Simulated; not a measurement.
# Simulated STM of Ni(111)-(2x1)-S, fcc site, part 4 of 4

What would an STM show on Ni(111)-(2x1)-S, fcc site at several biases?

Plane-wave DFT, PBE, built-in PAW (the session's first sound run).

So far, work function, upper face (eV): step 2 (relaxing the slab, PBE) 4.92; step 3 (band densities for the images, PBE) 4.92; step 4 (another functional: hamiltonian.xc = "rpbe") 4.85; step 5 (another functional: hamiltonian.xc = "lda") 5.12.

**6. A changed input**

This step: plane-wave DFT, PBE, built-in PAW; Tersoff-Hamann images.

A run with a changed input: it repeats the earlier run that gave the images with kpoints.mp_grid.grid from [18, 30, 1] to [4, 7, 1]; its output block differs too.

Contents of input.yaml:

```yaml
crystal:
  lattice:
    - [4.9780317395, 0.0, 0.0]
    - [1.2445079349, 2.1555509736, 0.0]
    - [0.0, 0.0, 24.9376874782]
  atoms:
    - { symbol: Ni, position: [0.0, 0.0, 0.3408495678], spin: 0.7 }
    - { symbol: Ni, position: [0.5, 0.0, 0.3408495678], spin: 0.7 }
    - { symbol: Ni, position: [0.16666667, 0.33333333, 0.4223436097], spin: 0.7 }
    - { symbol: Ni, position: [0.66666667, 0.33333333, 0.4223436097], spin: 0.7 }
    - { symbol: Ni, position: [0.3322869174, 0.6679926532, 0.5031851767], spin: 0.7 }
    - { symbol: Ni, position: [0.8331051345, 0.6673556216, 0.5041915312], spin: 0.7 }
    - { symbol: Ni, position: [-0.00968565, 0.0099595301, 0.5874587859], spin: 0.7 }
    - { symbol: Ni, position: [0.5047508369, -0.0045434209, 0.5846415937], spin: 0.7 }
    - { symbol: S, position: [0.190613658, 0.309686552, 0.6518931768] }
magnetization:
  spin_polarized: true
kpoints:
  mp_grid: { grid: [4, 7, 1] }
hamiltonian:
  xc: pbe
scf:
  occupations: { method: fermi_dirac, width: 0.05 }
  convergence: { dr2_threshold: 1.0e-09 }
  n_extra_bands: 20
efield:
  axis: 3
  dipole_correction: true
  ramp_position: 0.97
  ramp_width: 0.06
output:
  band_densities: [{ e_range: [-0.4, 0] }, { e_range: [0, 0.4] }]
  write_potential: true
  write_density: true
  volumetric_format: npy
```

Command:

```sh
$ dft run input.yaml --threads 4 --pin off --max-ram 12288MiB --backend cpu --events-out ev --progress --plain --runs-dir out
```

Numbers of over 12 decimals in the logs are rounded to 6 here.

What it wrote:

```text
[...]
Crystal: 9 atoms, lattice volume = 267.591 Å³
Basis set: ecut = 420 eV, 5173 PW (Γ)
Bands: 95, of which v1, the nominal top of the filled ones, is band 75 counted from 1 (74 counted from 0)
Symmetry: 1 space group operations
k-points: 15 of 28 (time reversal used)
[...]
Starting moments: Σ|m| = 5.6 μB on 8 of 9 sites
[...]
SCF iter   1: F=—  HF=-47610.667374 eV  |F-HF|=—  |Δ(HF+E_count)|=         —  Δρ=3.17e-2 (↑1.93e-2 ↓3.17e-2)  dr2=1.18e1  dr2_m=8.58e-1  M=5.995 μB ∫|m|=6.352 μB  β_m=1.00  ethr=3.10e-3  p=-0.000 e·Å  D=-7.58e-7 V/Å  ΔV_dip=0.00 eV  dr2_dipole=1.63e0  V_vac-E_F(+/−)=7.03/7.02 eV  ⟨swp⟩=9.7  Hψ=14568  notcnv=0  defer=165
[...]
SCF iter  19: F=-47618.509479 eV  HF=-47618.509479 eV  |F-HF|=7.13e-10  |Δ(HF+E_count)|=    0.00e0  Δρ=3.62e-7 (↑1.80e-7 ↓3.62e-7)  dr2=5.80e-10  dr2_m=3.51e-11  M=5.308 μB ∫|m|=5.938 μB  ethr=1.00e-12  p=0.008 e·Å  D=5.39e-3 V/Å  ΔV_dip=-0.13 eV  dr2_dipole=2.20e-11  V_vac-E_F(+/−)=4.99/5.13 eV  ⟨swp⟩=12.3  Hψ=13300  notcnv=0
SCF 1 converged in 19 iterations: F = -47618.509479 eV  dr2 = 5.80e-10
[...]
SCF converged after 19 iterations
Magnetization: 5.3080 μB (77.6540 up, 72.3460 down)
Absolute magnetization: 5.9437 μB (∫|ρ↑−ρ↓|, with the PAW one-centre terms)
[...]
Per-site moments (μB) at R_I (Å): [(0.756519, 1.026719), (0.782211, 1.026719), (0.766144, 1.020563), (0.764194, 1.022327), (0.766484, 1.020563), (0.670828, 1.012839), (0.433862, 0.910891), (0.540424, 0.889196), (0.048455, 0.889196)]
Free energy (F): -47618.509479 eV
[...]
Internal energy: -47618.390058 eV  (E = F + TS)
E sigma→0 (E₀):  -47618.449768 eV
Entropy (-TS):   -0.119421 eV (-13.269 meV/atom)
Fermi energy:    3.373210 eV
Dipole field:    D = 0.005391 V/Å  (p = 0.007972 e·Å, saw-weighted, corrected)
Work function:   Φ+ = 4.9936 eV   Φ− = 5.1281 eV
[...]
--- Band table (eV; the first three rows and the last of 30) ---
  k-point 0 ↑: bands = [... 71 lower, 2.6402, 2.6503, 2.7012, 2.7371, 2.7748, 2.8667, 2.8966, 3.1461, ... 16 higher]
  k-point 1 ↑: bands = [... 71 lower, 2.3979, 2.4518, 2.6220, 2.6651, 2.7298, 2.9986, 3.1972, 4.2725, ... 16 higher]
  k-point 2 ↑: bands = [... 71 lower, 2.4412, 2.4754, 2.6749, 2.6918, 2.7951, 3.0364, 3.2875, 4.3133, ... 16 higher]
  k-point 14 ↓: bands = [... 71 lower, 3.4645, 3.5497, 3.6011, 3.8341, 4.0465, 4.1358, 4.7287, 5.9539, ... 16 higher]
--- Band densities, each state counted as filled ---
  window                                       electrons  max residual (eV)  cut levels
  e_range: [-0.4, 0]                 1.535714 + 3.821429             3.7e-6           0
  e_range: [0, 0.4]                  0.464286 + 4.678571             1.2e-5           0
```

It took 57 s on 4 threads of Arm Neoverse V1, shared host; peak memory 1.3 GiB.

```csv
quantity,this run,earlier run,difference
"work function, upper face (eV)",4.994,4.921,0.072
"work function, lower face (eV)",5.128,5.055,0.074
dipole along the normal (e·Å),0.007972,0.007891,8.1e-5
total moment (μB),5.308,4.715,0.59
decay constant at -0.4 V (Å⁻¹),1.279,1.307,-0.028
"corrugation at -0.4 V, setpoint from 3 Å (Å)",0.4196,0.4066,0.013
"corrugation at -0.4 V, setpoint from 3 Å, polarised tip (Å)",0.4249,0.3990,0.026
decay constant at +0.4 V (Å⁻¹),1.283,1.262,0.021
"corrugation at +0.4 V, setpoint from 3 Å (Å)",0.4695,0.5289,-0.059
```

What moves beyond 0.01 in its unit (for the dipole 0.5 % and 5e-5 e·Å, for corrugations under 0.1 Å a tenth of their size): total moment (+0.593 μB), work function, lower face (+0.0735 eV), work function, upper face (+0.0722 eV), corrugation at +0.4 V, setpoint from 3 Å (-0.0594 Å) and decay constant at -0.4 V (-0.0282 Å⁻¹), among others.

The change shows in the results, which are not taken further.

**7. Varying the input**

Another changed input: it repeats the earlier run that gave the images with kpoints.mp_grid.grid from [18, 30, 1] to [27, 45, 1], scf.occupations.method from fermi_dirac to methfessel_paxton and scf.occupations.width from 0.05 to 0.3; its output block differs too.

input.yaml, as its differences from that of step 6:

```diff
@@ -18,3 +18,3 @@
 kpoints:
-  mp_grid: { grid: [4, 7, 1] }
+  mp_grid: { grid: [27, 45, 1] }
 hamiltonian:
@@ -22,3 +22,3 @@
 scf:
-  occupations: { method: fermi_dirac, width: 0.05 }
+  occupations: { method: methfessel_paxton, width: 0.3 }
   convergence: { dr2_threshold: 1.0e-09 }
```

What it wrote:

```text
scf.n_extra_bands = 20 over 75 filled bands (N_el = 150.0): the run solves 95 bands
Engine: dft, aarch64-unknown-linux-gnu
Pseudopotentials: kind: paw
Pseudopotential: Ni, paw, valence charge 18, recommended cutoff 420 eV (normal), Ni.paw
Pseudopotential: S, paw, valence charge 6, recommended cutoff 420 eV (normal), S.paw
Functional definition: PBE
  parameter kappa = 0.804
  parameter beta = 0.066725
  exchange = pbe_x(kappa = kappa, mu = beta*pi^2/3)
  correlation = pbe_c(beta = beta)
name one with --spill-dir DIR, on a local disk that has 1.57 GiB free on top of a fifth of its size, which is kept free (a 1 TiB disk: 206.37 GiB free)
with nothing else changed it takes a maximum of at least 12.43 GiB, with nothing to spare, and 13.68 GiB leaves up to a tenth: --max-ram 13.68GiB where that set the maximum, else more of the term that did, and with no share typed, where 13.68 GiB is over 0.88 of the host's memory or its container's limit, a share of 0.88 or more that holds the maximum too (--max-ram-frac F), where one does; The budget is ten eleventh [...]
```

It took 2.8 s on 4 threads; peak memory 0.35 GiB.

The program refused the input before any cycle.

**8. Outcome**

```yaml
work_function: 4.92 eV
filled_states_sample_bias_minus_0p05_v_setpoint_the_mean_density_at_3_a: corrugation 0.49 Å, highest over S
filled_states_sample_bias_minus_0p05_v_setpoint_the_mean_density_at_4p5_a: corrugation 0.20 Å, highest over S
filled_states_sample_bias_minus_0p4_v_setpoint_the_mean_density_at_3_a: corrugation 0.41 Å, highest over S
filled_states_sample_bias_minus_0p4_v_setpoint_the_mean_density_at_4p5_a: corrugation 0.16 Å, highest over S
filled_states_sample_bias_minus_1p2_v_setpoint_the_mean_density_at_3_a: corrugation 0.54 Å, highest over S
filled_states_sample_bias_minus_1p2_v_setpoint_the_mean_density_at_4p5_a: corrugation 0.24 Å, highest over S
empty_states_sample_bias_plus_0p05_v_setpoint_the_mean_density_at_3_a: corrugation 0.52 Å, highest over S
empty_states_sample_bias_plus_0p05_v_setpoint_the_mean_density_at_4p5_a: corrugation 0.22 Å, highest over S
empty_states_sample_bias_plus_0p4_v_setpoint_the_mean_density_at_3_a: corrugation 0.53 Å, highest over S
empty_states_sample_bias_plus_0p4_v_setpoint_the_mean_density_at_4p5_a: corrugation 0.23 Å, highest over S
empty_states_sample_bias_plus_1p2_v_setpoint_the_mean_density_at_3_a: corrugation 0.61 Å, highest over S
empty_states_sample_bias_plus_1p2_v_setpoint_the_mean_density_at_4p5_a: corrugation 0.27 Å, highest over S
```

In words: The bright spots lie over S in the filled states and over S in the empty states, with corrugations from 0.16 to 0.61 Å. Between 3 and 5 Å the density falls as exp(−2κz) with κ from 1.23 to 1.33 Å⁻¹, so the current drops by a factor of 12 to 14 per ångström. A spin-polarised tip changes the corrugation; over all biases run the largest change is from 0.53 to 0.61 Å. Windows of 0.1 eV or less hold few states of the mesh, so their images are sensitive to sampling. The Tersoff-Hamann model takes an s-wave tip and leaves out forces between tip and sample. The in-plane cell was held at the value typed in, not relaxed. The magnetic order is the one reached from the typed start; other orders were not compared.

[Logs are printed without paths, hosts, clocks, repeated set-up lines and the standing remarks that a program may print on its own settings, such as how far it seeks lower states.]

[Hosts, paths, dates, database ids (printed as entryN), source tags and the programs' standing remarks are cut or masked in the printed files.]
